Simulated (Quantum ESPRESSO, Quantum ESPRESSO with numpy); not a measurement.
## CdF2 (invented, CdI2 type): |S| of electrons against n = N_ionised, fitted and tested on a withheld row

System: CdF2 (invented, CdI2 type), 1 Cd and 2 F in the cell, space group P-3m1. Cell as run: a = 3.547, b = 3.547, c = 4.636 Å, angles 90.0, 90.0, 120.0°, 3 atoms. From the study “CdF2 (invented, CdI2 type): polar coupling, polarons and model mobilities”.

Method: DFT PBE, scalar-relativistic, plane waves, GBRV ultrasoft pseudopotentials (Quantum ESPRESSO 7.5). Settings shared by all rows: cutoff 45 Ry, fixed occupations. The continuum model cannot tell whether a carrier traps itself on a few atoms, as holes do in many halides and oxides. Two models stand side by side: the polaron model dresses the carrier and counts polar modes alone, while the relaxation-time model keeps the bare mass and adds acoustic and impurity scattering, so their mobilities need not agree. Hellwarth's formula also reads low where kT is well under the phonon energy, by about 3kT/2ħω. These are closed-form models on parabolic, isotropic bands, good for trends.

Parabolic valleys; elastic rates added, polar scattering with in-scattering (Rode's ladder).

The table, with one value held back:

| n = N_ionised (cm⁻³) | \|S\| of electrons (μV/K) |
| --- | --- |
| 1.000e15 | 959 |
| 1.000e16 | ? |
| 1.000e17 | 568 |
| 1.000e18 | 383 |
| 1.000e19 | 203 |
| 1.000e20 | 73 |

Q: What |S| of electrons should the row at n = N_ionised = 1.000e16 cm⁻³ hold? Fit a suitable law to the other rows.

**Law.** For a non-degenerate semiconductor the Seebeck coefficient moves by (k/e) ln 10 = 198 μV/K for each decade of carriers, a straight line in log10 n. Only rows with |S| over 200 μV/K (a picked bound, near the onset of degeneracy) and past any maximum of |S| are used. In symbols, S = c0 + c1 log10 n, with |S| of electrons in μV/K.

**Fit.** Least squares on 4 rows: the means are 17.25 for log10 n and 528.25 for the value; the sums about the means are Sxx = 8.75 and Sxy = -1657.25. So c1 = Sxy/Sxx = -189.4 and c0 = 528.25 − c1 × 17.25 = 3795.4.

| n = N_ionised (cm⁻³) | log10 n | computed | fit | computed − fit |
| --- | --- | --- | --- | --- |
| 1.000e15 | 15 | 959 | 954.4 | 4.6 |
| 1.000e17 | 17 | 568 | 575.6 | -7.6 |
| 1.000e18 | 18 | 383 | 386.2 | -3.2 |
| 1.000e19 | 19 | 203 | 196.8 | 6.2 |

The slope is -189 μV/K a decade, 95 % of the non-degenerate 198.

**Prediction.** At n = N_ionised = 1.000e16 cm⁻³, log10 n = 16, so the law predicts 765.0 μV/K. The computed value is 761 μV/K, 4.0 below the prediction (0.5 % of it). The row lies between fitted rows, so this is an interpolation. The miss is smaller than the rms residual of the fit, 5.6.

Wall times in the study that this comes from, which may hold more runs than are used here (PBE, CdF2, 3 atoms, cutoff 45 Ry), on shared hosts:

| program | run | k-mesh | dense mesh | hardware | runs | wall time |
| --- | --- | --- | --- | --- | --- | --- |
| Quantum ESPRESSO's pw.x | SCF | 6×6×4 | – | 4 MPI ranks of Arm Neoverse V2 | 1 | 2.8 s |
| Quantum ESPRESSO's pw.x | cell relaxation | 9×9×4 | – | 4 MPI ranks of Arm Neoverse V2 | 1 | 73 s |
| Quantum ESPRESSO's pw.x | SCF | 9×9×4 | – | 4 MPI ranks of Arm Neoverse V2 | 1 | 6.2 s |
| Quantum ESPRESSO's pw.x | states at fixed density | 18×18×10 | 18×18×10 | 4 MPI ranks of Arm Neoverse V2 | 1 | 34 s |
| Quantum ESPRESSO's pw.x | bands at fixed density | – | – | 4 MPI ranks of Arm Neoverse V2 | 8 | 1.1 to 16 s each |
| Quantum ESPRESSO's pw.x | relaxation of atoms | 6×6×4 | – | 4 MPI ranks of Arm Neoverse V2 | 6 | 13 to 24 s each |
| Quantum ESPRESSO's ph.x | phonons by linear response | 9×9×4 | – | 4 MPI ranks of Arm Neoverse V2 | 1 | 2.2 min |
| Quantum ESPRESSO's dynmat.x | zone-centre modes, IR and Raman | 9×9×4 | – | 1 thread of Arm Neoverse V2 | 3 | 0.47 s each |

Each time is that of one step. Some steps read the files of earlier runs, which need not all be listed here.

[Hosts, paths, dates, database ids (printed as entryN), source tags and the programs' standing remarks are cut or masked in the printed files.]
